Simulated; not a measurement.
# How KHgClF2 (model structure) absorbs and reflects light

Wanted: where KHgClF2 (model structure) starts to absorb, how strongly, and its refractive index. The cell was made here by substitution or stacking, whether or not such a phase is known. It was built so: 1 of the 3 F atoms of the cell replaced by Cl in the Cmmm structure of KHgF3.

Calculated with an electronic-structure code; DFT, PBE, plane-wave PAW, default files, scalar-relativistic, independent-particle optical response without local fields.

### Step 1. The structure

It takes space group P2/m (No. 10, monoclinic). Conventional cell: a = 4.766 Å, b = 4.758 Å, c = 4.766 Å, α = 90.00°, β = 90.73°, γ = 90.00°. Nearest to Hg lie 4 F at 2.38 Å and 2 Cl at 2.38 Å. Nearest to K lie 8 F at 3.35 to 3.39 Å and 4 Cl at 3.37 Å. Cl has 2 Hg at 2.38 Å and 4 K at 3.37 Å nearest. Nearest to F lie 2 Hg at 2.38 Å and 4 K at 3.37 Å. Nearest to F lie 2 Hg at 2.38 Å and 4 K at 3.35 to 3.39 Å. 1 of the 3 F atoms of the cell replaced by Cl in the Cmmm structure of KHgF3. Farther neighbours and most contacts between anions are not listed.

### Step 2. Relaxation

The structure was built or cut out here, so it is relaxed before any spectrum is computed.

This step: DFT, PBE, plane-wave PAW, default files, scalar-relativistic, relaxation.

Contents of input.yaml:

```yaml
crystal:
  lattice:
    - [3.34812253, -3.39132411, 0.0]
    - [3.34812253, 3.39132411, 0.0]
    - [0.0, 0.0, 4.75757411]
  atoms:
    - { symbol: Hg, position: [0.5, 0.5, 0.0] }
    - { symbol: K, position: [0.0, 0.0, 0.5] }
    - { symbol: Cl, position: [0.0, 0.5, 0.0] }
    - { symbol: F, position: [0.5, 0.0, 0.0] }
    - { symbol: F, position: [0.5, 0.5, 0.5] }
kpoints:
  mp_grid: { grid: [5, 5, 5] }
scf:
  occupations: { method: fermi_dirac, width: 0.05 }
hamiltonian:
  xc: pbe
  pseudopotentials: { kind: paw }
output:
  forces: true
  stress: true
relax:
  f_tol: 0.02
  max_steps: 50
  cell: {}
```

Launch:

```sh
$ dft run input.yaml --threads 2 --pin off --max-ram 5120MiB --backend cpu --events-out ev --progress --plain --runs-dir out
```

Numbers of over 12 decimals in the logs are rounded to 6 here.

Log:

```text
Engine: dft, x86_64-unknown-linux-gnu
Pseudopotentials: kind: paw
Pseudopotential: Hg, paw, valence charge 20, recommended cutoff 420 eV (normal), Hg.paw
Pseudopotential: K, paw, valence charge 9, recommended cutoff 420 eV (normal), K.paw
Pseudopotential: Cl, paw, valence charge 7, recommended cutoff 420 eV (normal), Cl.paw
Pseudopotential: F, paw, valence charge 7, recommended cutoff 420 eV (normal), F.paw
Functional definition: PBE
  parameter kappa = 0.804
  parameter beta = 0.066725
  exchange = pbe_x(kappa = kappa, mu = beta*pi^2/3)
  correlation = pbe_c(beta = beta)
Crystal: 5 atoms, lattice volume = 108.040 Å³
Basis set: ecut = 420 eV, 2103 PW (Γ), exchange–correlation on 64×64×64 points (8 copies of the dense FFT grid, shifted against one another)
Bands: 30, of which v1, the nominal top of the filled ones, is band 25 counted from 1 (24 counted from 0)
Symmetry: 4 space group operations
Space group: P2/m (ITA 10), of the structure as read, at distance tolerance 4.8e-5 Å
k-points: 39 of 125
Non-local potential: Hg, projectors of the file, l = 0: 3, l = 1: 2, l = 2: 2, l = 3: 1
Non-local potential: K, projectors of the file, l = 0: 3, l = 1: 2, l = 2: 2
Non-local potential: Cl, projectors of the file, l = 0: 2, l = 1: 2, l = 2: 2
Non-local potential: F, projectors of the file, l = 0: 2, l = 1: 2, l = 2: 1
PAW form: soft (Blöchl's): semilocal exchange-correlation on the pseudo side does not see the compensation charge
PAW one-centre angular grid: Hg, 590 points (default); XC on 64 Gauss nodes
PAW one-centre angular grid: K, 110 points (default); XC on 64 Gauss nodes
PAW one-centre angular grid: Cl, 110 points (default); XC on 64 Gauss nodes
PAW one-centre angular grid: F, 110 points (default); XC on 64 Gauss nodes
Initial density: superposition of atomic densities (neutral atoms: chi_scale 0, normalization atom), corrected by the library's trained network
Initial wavefunctions: pseudopotential atomic-orbital guess
Functional: x = pbe(κ = 0.804, μ = 0.219515), c = pbe(β = 0.066725)
SCF iter   1: F=—  HF=-18049.861740 eV  |F-HF|=—  |Δ(HF+E_count)|=         —  Δρ=1.74e-3  dr2=4.25e-3  ethr=1.77e-3  ⟨swp⟩=6.5  Hψ=5212  notcnv=0
preconditioner: auto → Resta (q_TF=auto, 2.400 Å⁻¹)  ε∞=3.8  [insulator: Δε(μ)=0.307 eV  Ē_g=13.590 eV  σ=0.050 eV  W_gap=0.86  n_scr=26 (ndim 8)  ℏωp=22.6 eV  f_vac=0.177  D(μ)=0.07/eV (n_scr^D=0)  ε∞_Penn≈3.8]
SCF iter   2: F=—  HF=-18049.862384 eV  |F-HF|=—  |Δ(HF+E_count)|=   6.45e-4  Δρ=1.03e-3  dr2=1.28e-3  ethr=8.50e-6  ⟨swp⟩=2.2  Hψ=2242  notcnv=0  defer=2
SCF iter   3: F=—  HF=-18049.862165 eV  |F-HF|=—  |Δ(HF+E_count)|=   2.19e-4  Δρ=5.22e-4  dr2=4.19e-4  ethr=2.56e-6  ⟨swp⟩=2.2  Hψ=1666  notcnv=0  defer=2
SCF iter   4: F=—  HF=-18049.862071 eV  |F-HF|=—  |Δ(HF+E_count)|=   9.45e-5  Δρ=1.21e-4  dr2=3.75e-5  ethr=8.38e-7  ⟨swp⟩=2.1  Hψ=1613  notcnv=0  defer=4
SCF iter   5: F=—  HF=-18049.862478 eV  |F-HF|=—  |Δ(HF+E_count)|=   4.07e-4  Δρ=4.24e-5  dr2=3.80e-6  ethr=7.50e-8  ⟨swp⟩=2.2  Hψ=1862  notcnv=0  defer=3
SCF iter   6: F=—  HF=-18049.862478 eV  |F-HF|=—  |Δ(HF+E_count)|=   1.62e-7  Δρ=1.53e-5  dr2=1.97e-7  ethr=7.60e-9  ⟨swp⟩=2.0  Hψ=1702  notcnv=0  defer=3
SCF iter   7: F=—  HF=-18049.862478 eV  |F-HF|=—  |Δ(HF+E_count)|=   1.35e-7  Δρ=1.88e-5  dr2=2.52e-7  ethr=2.00e-10  ⟨swp⟩=4.9  Hψ=4144  notcnv=0
SCF iter   8: F=-18049.862478 eV  HF=-18049.862478 eV  |F-HF|=1.61e-8  |Δ(HF+E_count)|=   4.76e-8  Δρ=5.17e-6  dr2=2.00e-8  ethr=2.00e-10  ⟨swp⟩=3.0  Hψ=4372  notcnv=0
SCF 1 converged in 8 iterations: F = -18049.862478 eV  dr2 = 2.00e-8
  greatest PAW one-centre occupation: 1.000 electrons in one spin orbital (limit 2), on the Hg atom at site 0 (counted from 0), in its partial waves of l = 1
relax step   1: F+E_penalty+E_count = -18049.86247824 eV  Δ(F+E_penalty+E_count) = +0.000e0 eV  max|allowed force component| = 5.264e-28 eV/Å  Δτ_max = 0.0000 Å  P = +2.772 GPa  Ω = 108.040 Å³  (8 SCF iters, dr2 threshold 1.00e-7 eV, accepted)
Crystal: 5 atoms, lattice volume = 111.900 Å³
Basis set: ecut = 420 eV, 2181 PW (Γ), exchange–correlation on 64×64×64 points (8 copies of the dense FFT grid, shifted against one another)
Initial density: handed on by an earlier stage of this run
Initial wavefunctions: those handed on with the density
iter 1 solved again at ethr=1.79e-5 eV; its pass at ethr=3.10e-3 eV (dr2=8.95e-3 eV) is discarded
SCF iter   1: F=—  HF=-18050.022150 eV  |F-HF|=—  |Δ(HF+E_count)|=         —  Δρ=3.04e-3  dr2=8.56e-3  ethr=1.79e-5  ⟨swp⟩=2.1  Hψ=6572  notcnv=0
preconditioner: auto → Resta (q_TF=auto, 2.386 Å⁻¹)  ε∞=3.7  [insulator: Δε(μ)=0.375 eV  Ē_g=13.437 eV  σ=0.050 eV  W_gap=0.92  n_scr=26 (ndim 8)  ℏωp=22.2 eV  f_vac=0.190  D(μ)=0.04/eV (n_scr^D=0)  ε∞_Penn≈3.7]
SCF iter   2: F=—  HF=-18050.020225 eV  |F-HF|=—  |Δ(HF+E_count)|=   1.92e-3  Δρ=1.64e-3  dr2=2.47e-3  ethr=1.71e-5  ⟨swp⟩=2.7  Hψ=1833  notcnv=0
SCF iter   3: F=—  HF=-18050.019784 eV  |F-HF|=—  |Δ(HF+E_count)|=   4.41e-4  Δρ=1.01e-3  dr2=8.63e-4  ethr=4.94e-6  ⟨swp⟩=2.4  Hψ=1866  notcnv=0
SCF iter   4: F=—  HF=-18050.019611 eV  |F-HF|=—  |Δ(HF+E_count)|=   1.73e-4  Δρ=2.37e-4  dr2=7.99e-5  ethr=1.73e-6  ⟨swp⟩=2.0  Hψ=1948  notcnv=0
SCF iter   5: F=—  HF=-18050.020277 eV  |F-HF|=—  |Δ(HF+E_count)|=   6.66e-4  Δρ=7.33e-5  dr2=7.71e-6  ethr=1.60e-7  ⟨swp⟩=2.0  Hψ=1657  notcnv=0
SCF iter   6: F=—  HF=-18050.020280 eV  |F-HF|=—  |Δ(HF+E_count)|=   2.66e-6  Δρ=2.31e-5  dr2=6.26e-7  ethr=1.54e-8  ⟨swp⟩=2.1  Hψ=1822  notcnv=0
SCF iter   7: F=-18050.020280 eV  HF=-18050.020280 eV  |F-HF|=5.42e-8  |Δ(HF+E_count)|=   3.33e-7  Δρ=1.74e-5  dr2=2.67e-7  ethr=1.00e-9  ⟨swp⟩=4.1  Hψ=3804  notcnv=0
SCF 2 converged in 7 iterations: F = -18050.020280 eV  dr2 = 2.67e-7
  greatest PAW one-centre occupation: 1.000 electrons in one spin orbital (limit 2), on the Hg atom at site 0 (counted from 0), in its partial waves of l = 0
relax step   2: F+E_penalty+E_count = -18050.02027981 eV  Δ(F+E_penalty+E_count) = -1.578e-1 eV  max|allowed force component| = 1.717e-28 eV/Å  Δτ_max = 0.0000 Å  P = +0.434 GPa  Ω = 111.900 Å³  energy of the carried Pulay correction = -6.165e-3 eV  (7 SCF iters, dr2 threshold 5.00e-7 eV, accepted)
Crystal: 5 atoms, lattice volume = 111.695 Å³
Basis set: ecut = 420 eV, 2177 PW (Γ), exchange–correlation on 64×64×64 points (8 copies of the dense FFT grid, shifted against one another)
iter 1 solved again at ethr=4.40e-5 eV; its pass at ethr=3.10e-3 eV (dr2=2.20e-2 eV) is discarded
SCF iter   1: F=—  HF=-18050.094220 eV  |F-HF|=—  |Δ(HF+E_count)|=         —  Δρ=3.95e-3  dr2=2.22e-2  ethr=4.40e-5  ⟨swp⟩=2.5  Hψ=6520  notcnv=0
preconditioner: auto → Resta (q_TF=auto, 2.386 Å⁻¹)  ε∞=3.7  [insulator: Δε(μ)=0.498 eV  Ē_g=13.402 eV  σ=0.050 eV  W_gap=0.97  n_scr=26 (ndim 8)  ℏωp=22.2 eV  f_vac=0.193  D(μ)=0.02/eV (n_scr^D=0)  ε∞_Penn≈3.7]
SCF iter   2: F=—  HF=-18050.088960 eV  |F-HF|=—  |Δ(HF+E_count)|=   5.26e-3  Δρ=2.21e-3  dr2=4.84e-3  ethr=4.40e-5  ⟨swp⟩=2.0  Hψ=1573  notcnv=0
SCF iter   3: F=—  HF=-18050.087812 eV  |F-HF|=—  |Δ(HF+E_count)|=   1.15e-3  Δρ=9.13e-4  dr2=1.83e-3  ethr=9.68e-6  ⟨swp⟩=2.0  Hψ=1790  notcnv=0
SCF iter   4: F=—  HF=-18050.087302 eV  |F-HF|=—  |Δ(HF+E_count)|=   5.09e-4  Δρ=3.17e-4  dr2=1.67e-4  ethr=3.65e-6  ⟨swp⟩=2.3  Hψ=1665  notcnv=0
SCF iter   5: F=—  HF=-18050.087968 eV  |F-HF|=—  |Δ(HF+E_count)|=   6.66e-4  Δρ=8.60e-5  dr2=1.25e-5  ethr=3.34e-7  ⟨swp⟩=2.2  Hψ=1845  notcnv=0
SCF iter   6: F=—  HF=-18050.087973 eV  |F-HF|=—  |Δ(HF+E_count)|=   5.05e-6  Δρ=7.24e-5  dr2=4.22e-6  ethr=2.49e-8  ⟨swp⟩=2.0  Hψ=1892  notcnv=0
SCF iter   7: F=—  HF=-18050.087973 eV  |F-HF|=—  |Δ(HF+E_count)|=   3.86e-8  Δρ=3.89e-5  dr2=1.23e-6  ethr=8.44e-9  ⟨swp⟩=2.0  Hψ=1946  notcnv=0
SCF iter   8: F=-18050.087973 eV  HF=-18050.087973 eV  |F-HF|=3.20e-8  |Δ(HF+E_count)|=   2.73e-7  Δρ=1.19e-5  dr2=1.33e-7  ethr=1.00e-9  ⟨swp⟩=4.0  Hψ=3602  notcnv=0
SCF 3 converged in 8 iterations: F = -18050.087973 eV  dr2 = 1.33e-7
relax step   3: F+E_penalty+E_count = -18050.08797319 eV  Δ(F+E_penalty+E_count) = -6.769e-2 eV  max|allowed force component| = 0.000e0 eV/Å  Δτ_max = 0.0000 Å  P = +0.184 GPa  Ω = 111.695 Å³  energy of the carried Pulay correction = -6.430e-3 eV  (8 SCF iters, dr2 threshold 5.00e-7 eV, accepted)
[... from here on, the SCF cycles and remarks between the steps are left out ...]
relax step   4: F+E_penalty+E_count = -18050.09517646 eV  Δ(F+E_penalty+E_count) = -7.203e-3 eV  max|allowed force component| = 6.508e-31 eV/Å  Δτ_max = 0.0000 Å  P = +0.105 GPa  Ω = 111.714 Å³  energy of the carried Pulay correction = -6.700e-3 eV  (6 SCF iters, dr2 threshold 5.00e-7 eV, accepted)
relax step   5: F+E_penalty+E_count = -18050.09484629 eV  Δ(F+E_penalty+E_count) = +3.302e-4 eV  max|allowed force component| = 1.720e-28 eV/Å  Δτ_max = 0.0000 Å  P = -0.032 GPa  Ω = 112.015 Å³  energy of the carried Pulay correction = -7.163e-3 eV  (5 SCF iters, dr2 threshold 9.39e-8 eV, accepted)
relax step   6: F+E_penalty+E_count = -18050.12567090 eV  Δ(F+E_penalty+E_count) = -3.082e-2 eV  max|allowed force component| = 1.515e-28 eV/Å  Δτ_max = 0.0000 Å  P = +0.371 GPa  Ω = 112.015 Å³  stress off target by 1.01e0 GPa  SCF on the basis re-selected at this cell (its energy is not comparable with the rows above)  (9 SCF iters)
relax step   7: F+E_penalty+E_count = -18050.12998518 eV  Δ(F+E_penalty+E_count) = -4.314e-3 eV  max|allowed force component| = 0.000e0 eV/Å  Δτ_max = 0.0000 Å  P = +0.123 GPa  Ω = 112.796 Å³  energy of the carried Pulay correction = -1.354e-3 eV  (6 SCF iters, dr2 threshold 5.00e-7 eV, accepted)
relax step   8: F+E_penalty+E_count = -18050.12981610 eV  Δ(F+E_penalty+E_count) = +1.691e-4 eV  max|allowed force component| = 3.345e-28 eV/Å  Δτ_max = 0.0000 Å  P = -0.004 GPa  Ω = 113.202 Å³  energy of the carried Pulay correction = -2.058e-3 eV  (5 SCF iters, dr2 threshold 2.19e-7 eV, accepted)
relax step   9: F+E_penalty+E_count = -18050.13233848 eV  Δ(F+E_penalty+E_count) = -2.522e-3 eV  max|allowed force component| = 3.130e-28 eV/Å  Δτ_max = 0.0000 Å  P = +0.013 GPa  Ω = 113.202 Å³  stress off target by 8.95e-2 GPa  SCF on the basis re-selected at this cell (its energy is not comparable with the rows above)  (8 SCF iters)
relax step  10: F+E_penalty+E_count = -18050.13229130 eV  Δ(F+E_penalty+E_count) = +4.718e-5 eV  max|allowed force component| = 0.000e0 eV/Å  Δτ_max = 0.0000 Å  P = +0.002 GPa  Ω = 113.268 Å³  energy of the carried Pulay correction = -1.262e-4 eV  (6 SCF iters, dr2 threshold 2.00e-8 eV, accepted)
iter 1 solved again at ethr=2.08e-7 eV; its pass at ethr=3.10e-3 eV (dr2=1.04e-4 eV) is discarded
SCF iter   1: F=—  HF=-18050.131914 eV  |F-HF|=—  |Δ(HF+E_count)|=         —  Δρ=6.93e-5  dr2=1.70e-7  ethr=2.08e-7  ⟨swp⟩=3.0  Hψ=7926  notcnv=0
preconditioner: auto → Resta (q_TF=auto, 2.381 Å⁻¹)  ε∞=3.7  [insulator: Δε(μ)=0.583 eV  Ē_g=13.375 eV  σ=0.050 eV  W_gap=0.98  n_scr=28 (ndim 8)  ℏωp=22.1 eV  f_vac=0.196  D(μ)=0.01/eV (n_scr^D=0)  ε∞_Penn≈3.7]
SCF iter   2: F=—  HF=-18050.132303 eV  |F-HF|=—  |Δ(HF+E_count)|=   3.90e-4  Δρ=3.48e-5  dr2=4.63e-8  ethr=3.41e-10  ⟨swp⟩=3.0  Hψ=2600  notcnv=0
SCF iter   3: F=—  HF=-18050.132356 eV  |F-HF|=—  |Δ(HF+E_count)|=   5.28e-5  Δρ=1.49e-5  dr2=8.39e-9  ethr=9.26e-11  ⟨swp⟩=2.0  Hψ=1866  notcnv=0
SCF iter   4: F=—  HF=-18050.132368 eV  |F-HF|=—  |Δ(HF+E_count)|=   1.17e-5  Δρ=1.87e-6  dr2=2.22e-9  ethr=1.68e-11  ⟨swp⟩=2.0  Hψ=1990  notcnv=0
SCF iter   5: F=—  HF=-18050.132368 eV  |F-HF|=—  |Δ(HF+E_count)|=   2.74e-8  Δρ=3.09e-7  dr2=1.25e-10  ethr=4.43e-12  ⟨swp⟩=2.1  Hψ=1944  notcnv=0
SCF iter   6: F=-18050.132368 eV  HF=-18050.132368 eV  |F-HF|=1.13e-10  |Δ(HF+E_count)|=  2.18e-10  Δρ=1.16e-7  dr2=2.99e-11  ethr=1.00e-12  ⟨swp⟩=4.0  Hψ=3858  notcnv=0
SCF 11 converged in 6 iterations: F = -18050.132368 eV  dr2 = 2.99e-11
relax step  11: F+E_penalty+E_count = -18050.13236793 eV  Δ(F+E_penalty+E_count) = -7.663e-5 eV  max|allowed force component| = 0.000e0 eV/Å  Δτ_max = 0.0000 Å  P = +0.003 GPa  Ω = 113.268 Å³  stress off target by 1.36e-2 GPa  SCF on the basis re-selected at this cell (its energy is not comparable with the rows above)  (6 SCF iters)
basis re-selected at this cell: Δ(F+E_penalty+E_count) = -7.663e-5 eV, ΔP = +0.001 GPa vs the last step (what re-selecting the basis moved, of the pressure what is left beyond the Pulay correction that the steps carried, after the strain that the cell walked since its last selection, with what the two solves' SCF thresholds leave and, on support functions, any second-order correction that the steps lacked; it is no measure of the basis error at this ecutwfc). This SCF's stress stands 1.36e-2 GPa from its target on what of the cell is left free (relax.cell.stress_tol is 5.00e-2 GPa) and its largest allowed force component is 0.00e0 eV/Å (relax.f_tol is 2.00e-2 eV/Å): [rest of the remark cut]
SCF converged after 6 iterations
Free energy (F): -18050.132368 eV
Harris-Foulkes:  -18050.132368 eV  (|F-HF|=1.13e-10)
Internal energy: -18050.132171 eV  (E = F + TS)
E sigma→0 (E₀):  -18050.132269 eV
Entropy (-TS):   -0.000197 eV (-0.039 meV/atom)
Fermi energy:    3.731143 eV
--- Per-component energies (eV) ---
  E_band       = -742.568803
  E_kinetic    = 1427.058519
  E_local      = -6068.625466  (includes V_loc(G=0)·N_el)
  E_nonlocal   = 264.263030
  E_hartree    = 2491.278522
  E_xc         = -620.105512
  E_vxc        = -750.715578  (∫ρ·V_xc dr)
  E_paw        = -11786.184818  (= ΣΔE_a)
  E_vpaw       = -597.111649  (= ΣTr[D̂ρ^β])
  E_aug_tail   = 0.005210  (compensation charges beyond the density's cutoff)
  E_ewald      = -3757.821657
  E_smearing   = -0.000197  (= −TS)
  E_closure    = -0.000000  (closes the sum)
  Σ components = -18050.132368   (vs F -18050.132368, Δ=0.00e0)
--- Forces (eV/Å), atoms counted from 1 ---
  atom   1  Hg     0.00000000     0.00000000     0.00000000
  atom   2  K      0.00000000     0.00000000     0.00000000
  atom   3  Cl     0.00000000     0.00000000     0.00000000
  atom   4  F      0.00000000     0.00000000     0.00000000
  atom   5  F      0.00000000     0.00000000     0.00000000
  max |Σ_I F_I| component: 0.00e0 eV/Å
--- Stress (GPa, compression-positive) ---
        0.006778      -0.008120       0.000000
       -0.008120       0.003994       0.000000
        0.000000       0.000000      -0.002753
  P = ⅓ Tr σ = 0.0027 GPa (0.027 kbar)
--- Relaxed structure (8 steps of the walk, 8 accepted, 3 SCFs on fresh bases) ---
  F+E_penalty+E_count = -18050.13236793 eV   max|allowed force component| = 0.000e0 eV/Å   (the final SCF, on the basis selected at the relaxed cell)
  cell:  # Å, volume = 113.2684 Å³
    - [3.761780, -3.759170, 0]
    - [3.261444, 3.265208, 0]
    - [0, 0, 4.615042]
  atoms:
    - { symbol: Hg, position: [0.5, 0.500000, 0] }
    - { symbol: K, position: [0, 0, 0.5] }
    - { symbol: Cl, position: [0, 0.5, 0] }
    - { symbol: F, position: [0.5, 5.551115123125783e-17, 0] }
    - { symbol: F, position: [0.5, 0.500000, 0.5] }
```

It took 64 s on 2 threads of AMD EPYC 7571, shared host; peak memory 0.52 GiB.

The steps of the relaxation:

```
step  energy less that of the first step (eV)  largest force component (eV/Å)  pressure (GPa)  volume (Å³)
   1                                   0.0000                          0.0000            2.77       108.04
   2                                  -0.1578                          0.0000            0.43       111.90
   3                                  -0.2255                          0.0000            0.18       111.70
   4                                  -0.2327                          0.0000            0.11       111.71
   5                                  -0.2324                          0.0000           -0.03       112.01
  6*                                  -0.2632                          0.0000            0.37       112.01
   7                                  -0.2675                          0.0000            0.12       112.80
   8                                  -0.2673                          0.0000            0.00       113.20
  9*                                  -0.2699                          0.0000            0.01       113.20
  10                                  -0.2698                          0.0000            0.00       113.27
 11*                                  -0.2699                          0.0000            0.00       113.27
```

Relaxation steps marked * repeat the geometry before them on a plane-wave basis chosen anew for their cell, so energy and pressure can jump there.

Forces are held to the 4 operations that the run works with; a distortion that breaks them can't arise in this run.

```csv
cell as run,before,after,change
a (Å),4.766,5.318,+11.6 %
b (Å),4.766,4.615,-3.2 %
c (Å),4.758,4.615,-3.0 %
γ (°),90.73,90.01,-0.8 %
volume (Å³/atom),21.61,22.65,+4.8 %
```

The relaxation ends with a pressure of 0.00 GPa.

(Part 1 of 2 ends here.)

[Logs are printed without paths, hosts, clocks, repeated set-up lines and the standing remarks that a program may print on its own settings, such as how far it seeks lower states.]

[Hosts, paths, dates, database ids (printed as entryN), source tags and the programs' standing remarks are cut or masked in the printed files.]
